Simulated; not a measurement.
# Barriers and T(E) in SiC/GaN/Cd, part 4 of 5

Aim: where the metal's Fermi level sits in the semiconductor's gap in SiC/GaN/Cd, and what the stack passes. The semiconductor is SiC zinc blende(111), undoped, with its far face capped by hydrogen, and the metal is Cd hcp(0001), with GaN zinc blende(111) between them (whole bilayers). After relaxation the nearest pair at the metal is Cd–Ga at 3.02 Å, at a slant. The common net has a side of 3.097 Å, which strains the semiconductor by +0.0 %, the layer between by -3.7 % and the metal by +2.2 %, against typed lattice constants near PBE's. The first steps treat the bulk crystals alone.

PBE DFT, plane waves, PAW files (the session's first sound run).

So far, transmission at the Fermi level (a spin, zone mean): step 5 (the contact's transmission, atomic planes in the barrier 4 …) 0.00192. Also channels of the lower lead: step 5 0.0278.

### Step 6. T(E) from the semiconductor into the metal, atomic planes in the barrier 6, gap between the electrodes 10.4 Å

Level of this step: PBE DFT, plane waves, PAW files; ballistic transmission by layer matching between semi-infinite leads.

System of this step: SiC/GaN/Cd. The cell holds 33 atoms: 7 C, 7 Si, 3 N, 3 Ga, 12 Cd and 1 H. Cell: a = 3.097 Å, b = 3.097 Å, c = 72.272 Å, α = 90.0°, β = 90.0°, γ = 120.0°. Regions: left electrode, 14 atoms (7 C and 7 Si); barrier, 6 atoms (3 N and 3 Ga); right electrode, 12 atoms (12 Cd). Vacuum lies along c.

A thicker layer between them.

Contents of input.yaml:

```yaml
crystal:
  lattice:
    - [3.097, 0.0, 0.0]
    - [-1.5485, 2.6820806755, 0.0]
    - [0.0, 0.0, 72.2724255616]
  atoms:
    - { symbol: C, position: [0.66666667, 0.33333333, 0.1120759396] }
    - { symbol: Si, position: [0.0, 0.0, 0.120822143] }
    - { symbol: C, position: [0.0, 0.0, 0.1470640061] }
    - { symbol: Si, position: [0.33333333, 0.66666667, 0.1558102095] }
    - { symbol: C, position: [0.33333333, 0.66666667, 0.1820520725] }
    - { symbol: Si, position: [0.66666667, 0.33333333, 0.190798276] }
    - { symbol: C, position: [0.66666667, 0.33333333, 0.217040139] }
    - { symbol: Si, position: [0.0, 0.0, 0.2257863424] }
    - { symbol: C, position: [0.0, 0.0, 0.2520282055] }
    - { symbol: Si, position: [0.33333333, 0.66666667, 0.2607744089] }
    - { symbol: C, position: [0.33333333, 0.66666667, 0.287016272] }
    - { symbol: Si, position: [0.66666667, 0.33333333, 0.2957624754] }
    - { symbol: C, position: [0.66666667, 0.33333333, 0.3222217479] }
    - { symbol: Si, position: [0.0, 0.0, 0.3304336668] }
    - { symbol: "N", position: [0.0, 0.0, 0.3551981063] }
    - { symbol: Ga, position: [0.33333333, 0.66666667, 0.3659358563] }
    - { symbol: "N", position: [0.33333333, 0.66666667, 0.3923272851] }
    - { symbol: Ga, position: [0.66666667, 0.33333333, 0.4029448438] }
    - { symbol: "N", position: [0.66666667, 0.33333333, 0.4294527484] }
    - { symbol: Ga, position: [0.0, 0.0, 0.4405870526] }
    - { symbol: Cd, position: [0.33333333, 0.66666667, 0.4743434515] }
    - { symbol: Cd, position: [0.0, 0.0, 0.5098261093] }
    - { symbol: Cd, position: [0.33333333, 0.66666667, 0.545637828] }
    - { symbol: Cd, position: [0.0, 0.0, 0.5853607637] }
    - { symbol: Cd, position: [0.33333333, 0.66666667, 0.6250836995] }
    - { symbol: Cd, position: [0.0, 0.0, 0.6648066352] }
    - { symbol: Cd, position: [0.33333333, 0.66666667, 0.704529571] }
    - { symbol: Cd, position: [0.0, 0.0, 0.7442525067] }
    - { symbol: Cd, position: [0.33333333, 0.66666667, 0.7839754425] }
    - { symbol: Cd, position: [0.0, 0.0, 0.8236983782] }
    - { symbol: Cd, position: [0.33333333, 0.66666667, 0.863421314] }
    - { symbol: Cd, position: [0.0, 0.0, 0.9031442498] }
    - { symbol: H, position: [0.66666667, 0.33333333, 0.0968557502] }
kpoints:
  mp_grid: { grid: [12, 12, 1] }
scf:
  occupations: { method: fermi_dirac, width: 0.1 }
  max_iter: 150
hamiltonian:
  xc: pbe
efield:
  axis: 3
  dipole_correction: true
output:
  transmission:
    kmesh: [18, 18]
    e_range: [-2.5, 2.5]
    de: 0.05
    leads: [[5, 7], [26, 28]]
  dos: { projected: true, e_range: [-6, 5], de: 0.05 }
  write_potential: true
  write_density: true
  volumetric_format: npy
```

On the command line:

```
$ dft run input.yaml --threads 4 --pin off --max-ram 16384MiB --backend cpu --events-out ev --progress --plain --runs-dir out
```

Numbers of over 12 decimals in the logs are rounded to 6 here.

The program printed:

```text
[...]
Crystal: 33 atoms, lattice volume = 600.324 Å³
Basis set: ecut = 420 eV, 11677 PW (Γ)
Bands: 211, of which v1, the nominal top of the filled ones, is band 176 counted from 1 (175 counted from 0)
Symmetry: 6 space group operations
[...]
k-points: 19 of 144 (time reversal used)
[...]
SCF iter   1: F=—  HF=-117782.670277 eV  |F-HF|=—  |Δ(HF+E_count)|=         —  Δρ=2.98e-3  dr2=8.17e0  ethr=1.77e-3  p=-0.031 e·Å  D=-9.28e-3 V/Å  ΔV_dip=0.67 eV  dr2_dipole=9.39e0  V_vac-E_F(+/−)=3.47/2.86 eV  ⟨swp⟩=6.5  Hψ=15650  notcnv=0  defer=234
[...]
SCF iter  20: F=-117782.509775 eV  HF=-117782.509775 eV  |F-HF|=2.76e-8  |Δ(HF+E_count)|=   2.79e-8  Δρ=7.97e-7  dr2=2.08e-8  ethr=2.85e-11  p=-0.050 e·Å  D=-1.49e-2 V/Å  ΔV_dip=1.08 eV  dr2_dipole=8.90e-9  V_vac-E_F(+/−)=3.75/2.74 eV  ⟨swp⟩=13.9  Hψ=18930  notcnv=0
[...]
SCF 1 converged in 20 iterations: F = -117782.509775 eV  dr2 = 2.08e-8
[...]
transmission: 213 of 2109 steps passed
transmission: 423 of 2109 steps passed
[...]
transmission: 2109 of 2109 steps passed
[...]
SCF converged after 20 iterations
Free energy (F): -117782.509775 eV
[...]
Internal energy: -117782.349603 eV  (E = F + TS)
E sigma→0 (E₀):  -117782.429689 eV
Entropy (-TS):   -0.160172 eV (-4.854 meV/atom)
Fermi energy:    9.729512 eV
Dipole field:    D = -0.014863 V/Å  (p = -0.049311 e·Å, saw-weighted, corrected)
Work function:   Φ+ = 3.7499 eV (in doubt: plateau slope 4.3e-1 eV/Å)   Φ− = 2.7382 eV
[...]
--- Band table (eV; the first three rows and the last of 19) ---
  k-point 0: bands = [... 172 lower, 8.0252, 8.0252, 8.0866, 8.2978, 8.2978, 9.0164, 9.8921, 10.4381, ... 31 higher]
  k-point 1: bands = [... 172 lower, 7.8520, 7.8591, 7.9472, 8.2195, 8.2752, 9.1978, 10.1152, 10.7055, ... 31 higher]
  k-point 2: bands = [... 172 lower, 7.6217, 7.6953, 7.9900, 8.1304, 8.7841, 9.6840, 10.6153, 11.2705, ... 31 higher]
  k-point 18: bands = [... 172 lower, 10.0082, 10.1374, 10.1643, 10.3102, 10.3323, 10.4764, 10.5596, 10.7841, ... 31 higher]
--- Transmission ---
  basis      : 73 plane waves across, 57 finite elements along
  points     : 37, standing for a mesh of 18 x 18
[...]
channels       : 2.777778e-2 a spin
[...]
slowest decay  : 0.0600 /Å at (0.4444, 0.0556)
[...]
channels       : 7.191358e-1 a spin
[...]
slowest decay  : 0.0315 /Å at (0.2778, 0.1667)
  junction   : crystal 0 to crystal 1, 16.95 to 49.48 Å
    transmission   : 3.943499e-4 a spin
[...]
```

Wall time 5.5 min (4 threads of Arm Neoverse V2, shared host); peak memory 4.2 GiB; 22 min of CPU time.

This step gave:

* free energy: -117782.5098 eV
* Fermi energy: 9.730 eV
* transmission at the Fermi level (a spin, zone mean): 3.94e-4
* potential step in the lower lead: 133.7 meV

One spin. Transmission, zone mean against energy, zero at the Fermi level:

energy (eV), transmission, zone mean and a bar:
```
   -2.400      0.010 #
   -2.200      0.005 #
   -2.000      0.002 
   -1.800      0.001 
   -1.600      0.000 
   -1.400      0.000 
   -1.200      0.000 
   -1.000      0.000 
   -0.800      0.000 
   -0.600      0.000 
   -0.400      0.000 
   -0.200      0.000 
    0.000      0.000 
    0.200      0.003 
    0.400      0.003 
    0.600      0.009 #
    0.800      0.010 #
    1.000      0.014 ##
    1.200      0.025 ###
    1.400      0.053 ######
    1.600      0.058 ######
    1.800      0.103 ###########
    2.000      0.143 ################
    2.200      0.234 ##########################
    2.300      0.271 ##############################
    2.400      0.251 ############################
```

One spin. The open channels, zone mean by energy, zero at the Fermi level:

```tsv
energy (eV)	lower lead	upper lead
-2.400	0.769	0.744
-2.200	0.583	0.744
-2.000	0.435	0.790
-1.800	0.287	0.781
-1.600	0.0648	0.799
-1.400	0	0.762
-1.200	0	0.818
-1.000	0	0.762
-0.800	0	0.781
-0.600	0	0.762
-0.400	0	0.688
-0.200	0	0.664
0.000	0.0278	0.719
0.200	0.0648	0.904
0.400	0.120	0.910
0.600	0.176	0.855
0.800	0.213	1.11
1.000	0.306	1.06
1.200	0.343	1.13
1.400	0.361	1.17
1.600	0.509	1.13
1.800	0.565	1.30
2.000	0.602	1.23
2.200	0.639	1.29
2.400	0.843	1.33
```

Transmission over k1 and k2. At 0.0000 eV from the Fermi level.

Ten even steps from '0' (0.00 × 1e-2) to '9' (4.26 × 1e-2):
```
000000000000000000
000000000000000000
000000000000000000
000000000000000000
000000000000000000
000000000000000000
000000000000000000
000000000000000000
900000000000000000
000000000000000000
000000000000000000
000000000000000000
000000000000000000
000000000000000000
000000000000000000
000000000000000000
000000000000000000
900000000900000000
```
Columns: k1 (b1) from -0.5 to 0.444; rows upwards: k2 (b2) from -0.5 to 0.444.

Projected DOS an atom over height of the atomic layer and energy from the Fermi level. Layers: H C Si C Si C Si C Si C Si C Si C Si N Ga N Ga N Ga Cd Cd Cd Cd Cd Cd Cd Cd Cd Cd Cd Cd; projections on atoms miss part of the total, and the computed bands can run out at the top of the range; a column is the mean of 3 neighbouring layers, the last of those left over.

Ten even steps from '_' (0.00 states/eV) to '@' (0.75 states/eV), each cell a mean:
```
------::--====________
----==--==----________
----==--==----________
::--++--======________
::..::::====--________
..::::::::--::........
__......::--::........
____..................
________..__::::::::::
____________..::::::::
____________..........
____________..........
____________....::::::
..::..______::..--::--
::++----____==::------
--##==**..--++::------
==%%++%%==++++--------
==%%**%%++##++--::::--
==##**##++@@**::--::--
==##**##**%%**::------
==**==**++@@++::::::::
======**++%%==..::::::
```
Columns: height of the atomic layer (Å) from 7.94 to 62.4 (not evenly spaced); rows upwards: energy from the Fermi level (eV) from -6 to 5.

The semiconductor's channels close between -1.55 and -0.15 eV. In the worse lead the potential repeats within 134 meV, which the program flags as too much for a lead, so a field runs through the lead, as a polar stacking gives, or the lead is short. At one or more of this run's solves the program warned of density in the dipole ramp over its bound, where dipole, forces and levels can be off.

### Step 7. The contact's transmission, atomic planes in the barrier 8, gap between the electrodes 13.08 Å

System of this step: SiC/GaN/Cd. The cell holds 35 atoms: 7 C, 7 Si, 4 N, 4 Ga, 12 Cd and 1 H. Its edges and angles: a = 3.097 Å, b = 3.097 Å, c = 74.956 Å, α = 90.0°, β = 90.0°, γ = 120.0°. Regions: left electrode, 14 atoms (7 C and 7 Si); barrier, 8 atoms (4 N and 4 Ga); right electrode, 12 atoms (12 Cd). Vacuum lies along c.

A thicker layer between them.

Contents of input.yaml:

```yaml
crystal:
  lattice:
    - [3.097, 0.0, 0.0]
    - [-1.5485, 2.6820806755, 0.0]
    - [0.0, 0.0, 74.9555728452]
  atoms:
    - { symbol: C, position: [0.66666667, 0.33333333, 0.108064013] }
    - { symbol: Si, position: [0.0, 0.0, 0.1164971329] }
    - { symbol: C, position: [0.0, 0.0, 0.1417996291] }
    - { symbol: Si, position: [0.33333333, 0.66666667, 0.1502327491] }
    - { symbol: C, position: [0.33333333, 0.66666667, 0.1755352452] }
    - { symbol: Si, position: [0.66666667, 0.33333333, 0.1839683652] }
    - { symbol: C, position: [0.66666667, 0.33333333, 0.2092708614] }
    - { symbol: Si, position: [0.0, 0.0, 0.2177039813] }
    - { symbol: C, position: [0.0, 0.0, 0.2430064775] }
    - { symbol: Si, position: [0.33333333, 0.66666667, 0.2514395974] }
    - { symbol: C, position: [0.33333333, 0.66666667, 0.2767420936] }
    - { symbol: Si, position: [0.66666667, 0.33333333, 0.2851752135] }
    - { symbol: C, position: [0.66666667, 0.33333333, 0.3106873366] }
    - { symbol: Si, position: [0.0, 0.0, 0.3186052975] }
    - { symbol: "N", position: [0.0, 0.0, 0.3424832567] }
    - { symbol: Ga, position: [0.33333333, 0.66666667, 0.3528366329] }
    - { symbol: "N", position: [0.33333333, 0.66666667, 0.3782833408] }
    - { symbol: Ga, position: [0.66666667, 0.33333333, 0.3885208281] }
    - { symbol: "N", position: [0.66666667, 0.33333333, 0.4140798424] }
    - { symbol: Ga, position: [0.0, 0.0, 0.4243173297] }
    - { symbol: "N", position: [0.0, 0.0, 0.449876344] }
    - { symbol: Ga, position: [0.33333333, 0.66666667, 0.4606120791] }
    - { symbol: Cd, position: [0.66666667, 0.33333333, 0.4931601169] }
    - { symbol: Cd, position: [0.33333333, 0.66666667, 0.5273726197] }
    - { symbol: Cd, position: [0.66666667, 0.33333333, 0.5619024042] }
    - { symbol: Cd, position: [0.33333333, 0.66666667, 0.6002033978] }
    - { symbol: Cd, position: [0.66666667, 0.33333333, 0.6385043914] }
    - { symbol: Cd, position: [0.33333333, 0.66666667, 0.676805385] }
    - { symbol: Cd, position: [0.66666667, 0.33333333, 0.7151063787] }
    - { symbol: Cd, position: [0.33333333, 0.66666667, 0.7534073723] }
    - { symbol: Cd, position: [0.66666667, 0.33333333, 0.7917083659] }
    - { symbol: Cd, position: [0.33333333, 0.66666667, 0.8300093595] }
    - { symbol: Cd, position: [0.66666667, 0.33333333, 0.8683103531] }
    - { symbol: Cd, position: [0.33333333, 0.66666667, 0.9066113468] }
    - { symbol: H, position: [0.66666667, 0.33333333, 0.0933886532] }
kpoints:
  mp_grid: { grid: [12, 12, 1] }
scf:
  occupations: { method: fermi_dirac, width: 0.1 }
  max_iter: 150
hamiltonian:
  xc: pbe
efield:
  axis: 3
  dipole_correction: true
output:
  transmission:
    kmesh: [18, 18]
    e_range: [-2.5, 2.5]
    de: 0.05
    leads: [[5, 7], [28, 30]]
  dos: { projected: true, e_range: [-6, 5], de: 0.05 }
  write_potential: true
  write_density: true
  volumetric_format: npy
```

The program printed:

```text
[...]
Crystal: 35 atoms, lattice volume = 622.611 Å³
Basis set: ecut = 420 eV, 12143 PW (Γ)
Bands: 222, of which v1, the nominal top of the filled ones, is band 185 counted from 1 (184 counted from 0)
Symmetry: 6 space group operations
[...]
k-points: 19 of 144 (time reversal used)
[...]
points     : 37, standing for a mesh of 18 x 18
[...]
channels       : 2.777778e-2 a spin
[...]
slowest decay  : 0.0618 /Å at (0.4444, 0.0556)
[...]
channels       : 7.191358e-1 a spin
[...]
slowest decay  : 0.0315 /Å at (0.2778, 0.1667)
  junction   : crystal 0 to crystal 1, 16.95 to 52.17 Å
    transmission   : 1.022337e-4 a spin
[...]
[key lines of the parts left out:]
SCF converged after 21 iterations
Free energy (F): -121950.287577 eV
Fermi energy:    9.828016 eV
Dipole field:    D = -0.014358 V/Å  (p = -0.049403 e·Å, saw-weighted, corrected)
Work function:   Φ+ = 3.7396 eV (in doubt: plateau slope 5.2e-1 eV/Å)   Φ− = 2.7369 eV (in doubt: plateau slope 1.0e-2 eV/Å)
```

Elapsed: 6.6 min, on 4 threads; peak memory 4.6 GiB; 26 min of CPU time.

One spin. The transmission, zone mean by energy, zero at the Fermi level:

```tsv
energy (eV)	transmission, zone mean
-2.400	0.00272
-2.200	0.00168
-2.000	0.00160
-1.800	2.7e-4
-1.600	5.9e-5
-1.400	0
-1.200	0
-1.000	0
-0.800	0
-0.600	0
-0.400	0
-0.200	0
0.000	1.0e-4
0.200	8.8e-4
0.400	0.00115
0.600	0.00317
0.800	0.00467
1.000	0.00728
1.200	0.0145
1.400	0.0470
1.600	0.0741
1.800	0.116
2.000	0.145
2.200	0.168
2.300	0.191
2.400	0.175
```

The semiconductor's channels close between -1.55 and -0.15 eV. In the worse lead the potential repeats within 135 meV, which the program flags as too much for a lead, so a field runs through the lead, as a polar stacking gives, or the lead is short. At one or more of this run's solves the program warned of density in the dipole ramp over its bound, where dipole, forces and levels can be off.

### Step 8. Comparing the runs

Times are for 4 threads of Arm Neoverse V2, shared host. The series side by side:

```tsv
no.	gap between the electrodes (Å)	potential step in the lower lead (meV)	time	memory (GiB)
1	7.72	121.7	4.2 min	3.9
2	10.4	133.7	5.5 min	4.2
3	13.08	135	6.6 min	4.6
```

The runs together. Transmission, zone mean against energy, zero at the Fermi level:

```tsv
energy (eV)	7.72	10.4	13.08
-2.50	0.0218	0.00753	0.00309
-2.45	0.0340	0.0114	0.00282
-2.35	0.0224	0.00800	0.00252
-2.25	0.0226	0.00577	0.00208
-2.10	0.00948	0.00549	0.00153
-1.95	0.00472	0.00101	0.00245
-1.80	0.00479	0.00111	2.7e-4
-1.70	0.00242	5.8e-4	1.8e-4
-1.55	3.8e-5	1.0e-5	6.6e-6
-1.40	0	0	0
-1.30	0	0	0
-1.15	0	0	0
-1.00	0	0	0
-0.90	0	0	0
-0.75	0	0	0
-0.60	0	0	0
-0.45	0	0	0
-0.35	0	0	0
-0.20	0	0	0
-0.05	0.00197	3.6e-4	8.8e-5
0.00	0.00192	3.9e-4	1.0e-4
0.05	0.00640	0.00135	2.8e-4
0.20	0.0143	0.00311	8.8e-4
0.35	0.0123	0.00326	0.00108
0.45	0.0299	0.00589	0.00176
0.60	0.0424	0.00874	0.00317
0.75	0.0354	0.0101	0.00443
0.90	0.0299	0.0100	0.00524
1.00	0.0432	0.0141	0.00728
1.15	0.0417	0.0184	0.0107
1.30	0.0763	0.0313	0.0222
1.40	0.106	0.0531	0.0470
1.55	0.0922	0.0527	0.0636
1.70	0.115	0.0730	0.0944
1.80	0.140	0.103	0.116
1.95	0.154	0.136	0.142
2.10	0.167	0.177	0.150
2.25	0.200	0.262	0.189
2.35	0.218	0.257	0.180
2.50	0.243	0.255	0.199
```

[end of part 4 of 5]

[Logs are printed without paths, hosts, clocks, repeated set-up lines and the standing remarks that a program may print on its own settings, such as how far it seeks lower states.]

[Hosts, paths, dates, database ids (printed as entryN), source tags and the programs' standing remarks are cut or masked in the printed files.]
